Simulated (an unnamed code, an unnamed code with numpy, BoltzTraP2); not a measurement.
# Strain and the band edges of NaLiCl2 (invented, CuAu-ordered zincblende type)

What does a small strain do to the gap and valleys of NaLiCl2 (invented, CuAu-ordered zincblende type)? The cell was relaxed beforehand at this level; its volume lies 0.9 % over that of the starting entry.

Main program and level: unnamed code; DFT PBE, scalar-relativistic, plane waves, PAW.

This is a report of a sequence of runs, with most program output left out.

### 1. The structure

Symmetry: P-4m2, No. 115, tetragonal system. The conventional cell has a = 4.127 Å, b = 4.127 Å, c = 5.977 Å, α = 90.00°, β = 90.00°, γ = 90.00°. Nearest to Li lie 4 Cl at 2.43 Å. Nearest to Na lie 4 Cl at 2.68 Å. Cl has 2 Li at 2.43 Å and 2 Na at 2.68 Å nearest. Farther neighbours and most contacts between anions are not listed.

### 2. Tight relaxation

The runs that follow take small differences, which need a base closer to rest than an ordinary relaxation gives.

Contents of input.yaml:

```yaml
crystal:
  lattice:
    - [4.1269816698, 0.0, 0.0]
    - [0.0, 4.1269816698, 0.0]
    - [0.0, 0.0, 5.9772024304]
  atoms:
    - { symbol: Li, position: [0.0, 0.0, 0.0] }
    - { symbol: Na, position: [0.5, 0.5, 0.5] }
    - { symbol: Cl, position: [0.0, 0.5, 0.2144157955] }
    - { symbol: Cl, position: [0.5, 0.0, 0.7855842045] }
kpoints:
  mp_grid: { grid: [6, 6, 4] }
hamiltonian:
  xc: pbe
scf:
  occupations: { method: fixed }
output:
  forces: true
  stress: true
  eigenvalues: true
relax:
  adjacent_minimum: "off"
  f_tol: 0.001
  max_steps: 60
  cell: { stress_tol: 0.01 }
```

Launch:

```bash
$ dft run input.yaml --threads 2 --pin off --max-ram 5120MiB --backend cpu --events-out ev --progress --plain --runs-dir out
```

The job ended after 9.1 s (2 threads of Arm Neoverse V2, shared host; peak memory 0.39 GiB; 18 s of CPU time).

Little changed from the start: no atom moved by 0.005 Å and no cell edge by 0.1 %.

This step gave:

- free energy: -3857.2451 eV
- pressure: 2.46e-4 GPa
- energy per atom: -964.3113 eV
- volume per atom: 25.40 Å³
- VBM k: 0, 0, 0
- CBM k: 0, 0, 0
- gap on the ground-state mesh: 5.148 eV
- direct gap on the ground-state mesh: 5.148 eV

### 3. Curvature at the band edges

Central differences along 13 directions give the curvature at each extremum. Two step lengths are used, which the caption names.

Contents of input.yaml:

```yaml
crystal:
  lattice:
    - [4.123931453, 0.0, 0.0]
    - [0.0, 4.123931453, 0.0]
    - [0.0, 0.0, 5.9740480777]
  atoms:
    - { symbol: Li, position: [0.0, 0.0, 0.0] }
    - { symbol: Na, position: [0.5, 0.5, 0.5] }
    - { symbol: Cl, position: [0.0, 0.5, 0.2143288589] }
    - { symbol: Cl, position: [0.5, 0.0, 0.7856711411] }
kpoints:
  mp_grid: { grid: [6, 6, 4] }
hamiltonian:
  xc: pbe
scf:
  occupations: { method: gaussian, width: 0.01 }
  n_extra_bands: 10
output:
  eigenvalues: true
  eigenstates:
    kpoints:
      - [0.0, 0.0, 0.0]
      - [0.005250753, 0.0, 0.0]
      - [0.0, 0.005250753, 0.0]
      - [0.0, 0.0, 0.007606394]
      - [0.003712843, 0.003712843, 0.0]
      - [0.003712843, -0.003712843, 0.0]
      - [0.003712843, 0.0, 0.005378533]
      - [0.003712843, 0.0, -0.005378533]
      [... 98 more points cut here ...]
checkpoint:
  read: start.run
  write: ck
  compress: false
  write_wavefunctions: false
  write_every: 100000
```

The job ended after 9 s (2 threads; peak memory 0.37 GiB).

Numbers from this step:

```
gap                                 : 5.149 eV
gap on the ground-state mesh        : 5.149 eV
direct gap on the ground-state mesh : 5.149 eV
least direct gap at the extrema     : 5.149 eV
```

Principal masses from central differences at 0.008 and 0.03 1/Å; none where several bands meet, where no mass tensor could be fitted or where the gap at the point is too small for a parabola. Band extrema:

| band | point | k1 | k2 | k3 | valleys in the zone | degeneracy | E - E_VBM (eV) | direct gap there (eV) | m1 (m_e) | m2 (m_e) | m3 (m_e) | DOS mass of one valley (m_e) | conductivity mass (m_e) | non-parabolicity (1/eV) |
| --- | --- | --- | --- | --- | --- | --- | --- | --- | --- | --- | --- | --- | --- | --- |
| conduction | Γ | 0 | 0 | 0 | 1 | 1 | 5.149 | 5.149 | 0.487 | 0.508 | 0.508 | 0.501 | 0.501 | - |
| valence | Γ | 0 | 0 | 0 | 1 | 2 | 0 | 5.149 | - | - | - | - | - | - |

The refined gap is 5.149 eV, within a few meV of the value on the ground-state mesh.

### 4. Strained cell: uniform, +0.5 %

Uniform scaling of the cell gives the volume potentials and the stiffness against it.

The cell differs from the one that the last finished run ended in (a 4.124 → 4.145 Å, b 4.124 → 4.145 Å, c 5.974 → 6.004 Å).

Contents of input.yaml:

```yaml
crystal:
  lattice:
    - [4.1445511103, 0.0, 0.0]
    - [0.0, 4.1445511103, 0.0]
    - [0.0, 0.0, 6.0039183181]
  atoms:
    - { symbol: Li, position: [0.0, 0.0, 0.0] }
    - { symbol: Na, position: [0.5, 0.5, 0.5] }
    - { symbol: Cl, position: [0.0, 0.5, 0.2143288589] }
    - { symbol: Cl, position: [0.5, 0.0, 0.7856711411] }
kpoints:
  mp_grid: { grid: [4, 4, 4] }
hamiltonian:
  xc: pbe
scf:
  occupations: { method: gaussian, width: 0.01 }
  n_extra_bands: 8
output:
  forces: true
  stress: true
  eigenvalues: true
  eigenstates: { kpoints: [[0.0, 0.0, 0.0], [0.0, 0.0, 0.0]] }
  write_potential: true
  volumetric_format: npy
relax:
  adjacent_minimum: "off"
  f_tol: 0.002
  max_steps: 30
```

Elapsed: 3.6 s, on 2 threads; peak memory 0.37 GiB.

No atom moved by 0.005 Å in the relaxation.

A gap read on the k-mesh alone can miss the band edges.

From the run's Fermi level; bands 1 to 13 are filled. Levels at the listed points:

| k1 | k2 | k3 | band 11 (eV) | band 12 (eV) | band 13 (eV) | band 14 (eV) | band 15 (eV) | band 16 (eV) |
| --- | --- | --- | --- | --- | --- | --- | --- | --- |
| 0 | 0 | 0 | -2.651 | -2.555 | -2.555 | 2.555 | 4.18 | 6.681 |
| 0 | 0 | 0 | -2.651 | -2.555 | -2.555 | 2.555 | 4.18 | 6.681 |

The pressure is -0.29 GPa.

### 5. Strained cell: uniform, -0.5 %

The same strain reversed: the difference of the two runs gives the linear term.

The cell differs from the one that the last finished run ended in (a 4.145 → 4.103 Å, b 4.145 → 4.103 Å, c 6.004 → 5.944 Å).

input.yaml: that of step 4 with these lines changed.

```diff
@@ -2,5 +2,5 @@
   lattice:
-    - [4.1445511103, 0.0, 0.0]
-    - [0.0, 4.1445511103, 0.0]
-    - [0.0, 0.0, 6.0039183181]
+    - [4.1033117957, 0.0, 0.0]
+    - [0.0, 4.1033117957, 0.0]
+    - [0.0, 0.0, 5.9441778373]
   atoms:
```

It took 3.3 s on 2 threads; peak memory 0.36 GiB; 6.3 s of CPU time.

Hardly anything moved in the relaxation; the energy changed by under 0.2 meV an atom.

From the run's Fermi level; bands 1 to 13 are filled. Levels at the listed points:

| k1 | k2 | k3 | band 11 (eV) | band 12 (eV) | band 13 (eV) | band 14 (eV) | band 15 (eV) | band 16 (eV) |
| --- | --- | --- | --- | --- | --- | --- | --- | --- |
| 0 | 0 | 0 | -2.692 | -2.593 | -2.593 | 2.593 | 4.147 | 6.682 |
| 0 | 0 | 0 | -2.692 | -2.593 | -2.593 | 2.593 | 4.147 | 6.682 |

The pressure is 0.32 GPa.

### 6. Strained cell: along x, +0.5 %

A stretch along x gives the potentials and stresses for that axis.

The cell differs from the one that the last finished run ended in (a 4.103 → 4.145 Å, b 4.103 → 4.124 Å, c 5.944 → 5.974 Å).

input.yaml: that of step 5 with these lines changed.

```diff
@@ -2,5 +2,5 @@
   lattice:
-    - [4.1033117957, 0.0, 0.0]
-    - [0.0, 4.1033117957, 0.0]
-    - [0.0, 0.0, 5.9441778373]
+    - [4.1445511103, 0.0, 0.0]
+    - [0.0, 4.123931453, 0.0]
+    - [0.0, 0.0, 5.9740480777]
   atoms:
```

The job ended after 6.6 s (2 threads; peak memory 0.39 GiB).

Hardly anything moved in the relaxation; the energy changed by under 0.2 meV an atom.

From the run's Fermi level; bands 1 to 13 are filled. Levels at the listed points:

| k1 | k2 | k3 | band 11 (eV) | band 12 (eV) | band 13 (eV) | band 14 (eV) | band 15 (eV) | band 16 (eV) |
| --- | --- | --- | --- | --- | --- | --- | --- | --- |
| 0 | 0 | 0 | -2.667 | -2.581 | -2.564 | 2.564 | 4.165 | 6.671 |
| 0 | 0 | 0 | -2.667 | -2.581 | -2.564 | 2.564 | 4.165 | 6.671 |

### 7. Strained cell: along x, -0.5 %

The opposite sign, so that central differences cancel the even orders.

The cell differs from the one that the last finished run ended in (a 4.145 → 4.103 Å).

input.yaml: that of step 6 with these lines changed.

```diff
@@ -2,3 +2,3 @@
   lattice:
-    - [4.1445511103, 0.0, 0.0]
+    - [4.1033117957, 0.0, 0.0]
     - [0.0, 4.123931453, 0.0]
```

Run time: 6.5 s. Hardware: 2 threads; peak memory 0.39 GiB; 13 s of CPU time.

No atom moved by 0.005 Å in the relaxation.

From the run's Fermi level; bands 1 to 13 are filled. Levels at the listed points:

| k1 | k2 | k3 | band 11 (eV) | band 12 (eV) | band 13 (eV) | band 14 (eV) | band 15 (eV) | band 16 (eV) |
| --- | --- | --- | --- | --- | --- | --- | --- | --- |
| 0 | 0 | 0 | -2.685 | -2.592 | -2.575 | 2.575 | 4.154 | 6.686 |
| 0 | 0 | 0 | -2.685 | -2.592 | -2.575 | 2.575 | 4.154 | 6.686 |

### 8. Strained cell: along z, +0.5 %

A stretch along z gives the potentials and stresses for that axis.

The cell differs from the one that the last finished run ended in (a 4.103 → 4.124 Å, c 5.974 → 6.004 Å).

input.yaml: that of step 7 with these lines changed.

```diff
@@ -2,5 +2,5 @@
   lattice:
-    - [4.1033117957, 0.0, 0.0]
+    - [4.123931453, 0.0, 0.0]
     - [0.0, 4.123931453, 0.0]
-    - [0.0, 0.0, 5.9740480777]
+    - [0.0, 0.0, 6.0039183181]
   atoms:
```

It took 3.6 s on 2 threads; peak memory 0.37 GiB.

From the run's Fermi level; bands 1 to 13 are filled. Levels at the listed points:

| k1 | k2 | k3 | band 11 (eV) | band 12 (eV) | band 13 (eV) | band 14 (eV) | band 15 (eV) | band 16 (eV) |
| --- | --- | --- | --- | --- | --- | --- | --- | --- |
| 0 | 0 | 0 | -2.668 | -2.566 | -2.566 | 2.566 | 4.17 | 6.697 |
| 0 | 0 | 0 | -2.668 | -2.566 | -2.566 | 2.566 | 4.17 | 6.697 |

### 9. Strained cell: along z, -0.5 %

The cell differs from the one that the last finished run ended in (c 6.004 → 5.944 Å).

input.yaml: that of step 8 with these lines changed.

```diff
@@ -4,3 +4,3 @@
     - [0.0, 4.123931453, 0.0]
-    - [0.0, 0.0, 6.0039183181]
+    - [0.0, 0.0, 5.9441778373]
   atoms:
```

Wall time 3.3 s (2 threads); peak memory 0.36 GiB; 6.4 s of CPU time.

From the run's Fermi level; bands 1 to 13 are filled. Levels at the listed points:

| k1 | k2 | k3 | band 11 (eV) | band 12 (eV) | band 13 (eV) | band 14 (eV) | band 15 (eV) | band 16 (eV) |
| --- | --- | --- | --- | --- | --- | --- | --- | --- |
| 0 | 0 | 0 | -2.675 | -2.582 | -2.582 | 2.582 | 4.158 | 6.668 |
| 0 | 0 | 0 | -2.675 | -2.582 | -2.582 | 2.582 | 4.158 | 6.668 |

### 10. Deformation potentials

Levels of different cells share no zero. Differences between bands need none; single edges are taken against the potential at the nuclei and a deep semicore band.

This step: DFT PBE, scalar-relativistic, plane waves, PAW (unnamed code with numpy post-processing).

This step gave:

| Item | Value |
| --- | --- |
| modulus for uniform scaling (Voigt) | 20.2 GPa |
| conduction volume potential | -0.538 eV, from the deepest semicore band |
| valence volume potential | 1.972 eV, from the deepest semicore band |
| longitudinal constants | 29.8, 29.8, 25.8 GPa, along x, y and z of the run's Cartesian frame, ions relaxed |
| effective acoustic potentials | 0.55, 2.74 eV, electrons and holes, as the scattering model takes them: the volume part, with a shear part where a uniaxial potential or b and d were obtained; below cubic symmetry the r.m.s. over the strain directions that were run, each counted once |
| bulk modulus | 20 GPa |
| volume deformation potential of the gap | -2.509 eV, dE_gap/dlnV |
| pressure coefficient of the gap | 118.6 meV/GPa |

Central differences at +-0.005; hydro per unit volume strain; mean over a degenerate set; potential at the nuclei: smooth potential under a Gaussian of 0.2 Å, mean over atoms; neither reference gives absolute potentials. Deformation, by row:

| strain | band | point | kx (Å⁻¹) | ky (Å⁻¹) | kz (Å⁻¹) | dE/d(strain), from the electrostatic potential at the nuclei (eV) | the same from the deepest semicore band (eV) | lowest branch less the mean (eV) | highest branch less the mean (eV) |
| --- | --- | --- | --- | --- | --- | --- | --- | --- | --- |
| hydro | conduction | Γ | 0 | 0 | 0 | -1.428 | -0.538 | - | - |
| hydro | valence | Γ | 0 | 0 | 0 | 1.082 | 1.972 | 0 | 0 |
| xx | conduction | Γ | 0 | 0 | 0 | -1.299 | -0.772 | - | - |
| xx | valence | Γ | 0 | 0 | 0 | 0.822 | 1.349 | -1.68 | 1.68 |
| zz | conduction | Γ | 0 | 0 | 0 | -1.686 | -0.069 | - | - |
| zz | valence | Γ | 0 | 0 | 0 | 1.6 | 3.216 | 0 | 0 |

One per cent more volume, by uniform scaling, moves the gap of 5.15 eV by -25 meV.

### 11. Results

```
modulus for uniform scaling (Voigt)     : 20.2 GPa
conduction volume potential             : -0.538 eV, from the deepest semicore band
valence volume potential                : 1.972 eV, from the deepest semicore band
longitudinal constants                  : 29.8, 29.8, 25.8 GPa, along x, y and z of the run's Cartesian frame, ions relaxed
effective acoustic potentials           : 0.55, 2.74 eV, electrons and holes, as the scattering model takes them: the volume part, with a shear part where a uniaxial potential or b and d were obtained; below cubic symmetry the r.m.s. over the strain directions that were run, each counted once
bulk modulus                            : 20 GPa
volume deformation potential of the gap : -2.509 eV, dE_gap/dlnV
pressure coefficient of the gap         : 118.6 meV/GPa
```

The gap changes by -2.51 eV per unit of uniform volume strain, and by 119 meV per GPa of hydrostatic pressure. Uniform shrinking of the cell opens the gap. Differences between bands need no reference. Shifts of a single edge depend on the reference, and neither one used here is absolute. The structure was built on a prototype and is not known to exist; its stability against other structures was not tested. Below cubic symmetry pressure strains the axes unequally, so the pressure coefficient is built from the potentials along the axes and differs from −a/B.

[Launcher and loader lines and one remark on files are left out of these logs.]

[Logs are printed without paths, hosts, clocks, repeated set-up lines and the standing remarks that a program may print on its own settings, such as how far it seeks lower states.]

[Hosts, paths, dates, database ids (printed as entryN), source tags and the programs' standing remarks are cut or masked in the printed files.]
